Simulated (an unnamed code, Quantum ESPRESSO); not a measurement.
# 1T-BiTeI, 1 layer: the dipole at a withheld member of a series

How the rows were computed: Quantum ESPRESSO 7.5, PBE, GBRV ultrasoft. Cell and atoms are relaxed without a field with a D3(BJ) correction and then held. Sawtooth field with dipole correction, 17 Å of vacuum in the starting cell, Fermi-Dirac smearing of 0.002 Ry; bands along a path at each field. The series steps the field along the normal.

```
field along the normal  dipole (e Å)
                 0 V/Å         0.034
              0.05 V/Å         0.062
               0.1 V/Å         0.090
               0.2 V/Å         0.145
               0.4 V/Å         0.254
```

To predict: What is the dipole at 0.3 V/Å?

By hand: The rows at 0.2 V/Å and 0.4 V/Å give a slope of (0.254 − (0.145))/(0.4 − (0.2)) = 0.545, so a straight line gives 0.199 e Å. A parabola through these and the row at 0.1 V/Å gives 0.200 e Å.

**The withheld run.** 0.199 e Å. The line misses by 0.000 and the parabola by +0.001 e Å. Both misses are under 5 % of the step from the nearer row.

**Limits.** Ions are held; semilocal gaps are too small; in strong fields empty levels can belong to the vacuum; one stacking. Members without a usable value, or on the other side of zero field or charge, are not listed.

Wall times in the study that this comes from, which may hold more runs than are used here (PBE, BiTeI, 3 atoms), all on 4 MPI ranks of AMD EPYC 7B13 (Zen 3), shared host:

| program | run | k-mesh | cutoff | runs | wall time |
| --- | --- | --- | --- | --- | --- |
| Quantum ESPRESSO's pw.x | SCF | 6×6×1 | 40 Ry | 11 | 21 to 27 s each |
| Quantum ESPRESSO's pp.x | post-processing | – | – | 11 | 2 to 2.2 s each |
| Quantum ESPRESSO's pw.x | bands at fixed density | – | 40 Ry | 11 | 18 to 21 s each |

Each time is that of one step. Some steps read the files of earlier runs, which need not all be listed here.

[Logs are printed without paths, hosts, clocks, repeated set-up lines and the standing remarks that a program may print on its own settings, such as how far it seeks lower states.]
